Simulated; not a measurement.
Computed results, one entry a study.

**KCl(001) slab, 2 layers: relaxing the cell for a phonon run**

The cell holds 4 atoms: 2 Cl and 2 K. Its edges and angles: a = 4.425 Å, b = 4.425 Å, c = 30.090 Å, α = 90.0°, β = 90.0°, γ = 90.0°. Vacuum lies along c.

```xyz
4
Lattice="3.1289 3.1289 0.0000 -3.1289 3.1289 0.0000 0.0000 0.0000 30.0900" Properties=species:S:1:pos:R:3
Cl    0.0000    3.1289    6.4582
Cl    0.0000    0.0000    9.6868
K     0.0000    0.0000    6.5184
K     0.0000    3.1289    9.6266
```

```
method                                       : DFT PBE, scalar-relativistic, plane waves, PAW; PAW set soft_1
program                                      : unnamed code
settings of one run                          : cutoff 420 eV, 4×4×1 k-mesh, fixed occupations, PAW set soft 1
cost                                         : 3 runs, 18 s in all on 4 threads of Arm Neoverse V2, shared host (the runs of this entry)
notes                                        : Values taken over the cell’s volume include its vacuum. The starting cell was built on a prototype and not taken from a measurement.
space group after relaxation (within 0.01 Å) : P4/nmm
lattice constant a                           : 4.425 Å
lattice constant b                           : 4.425 Å
area per atom                                : 4.89 Å²
gap on the k-mesh                            : 4.96 eV
```

The largest force component left is 0.014 meV/Å, within the tolerances set. The relaxation keeps the symmetry of its start, so it says nothing on stability against lower symmetry.

[Logs are printed without paths, hosts, clocks, repeated set-up lines and the standing remarks that a program may print on its own settings, such as how far it seeks lower states.]

[Hosts, paths, dates, database ids (printed as entryN), source tags and the programs' standing remarks are cut or masked in the printed files.]
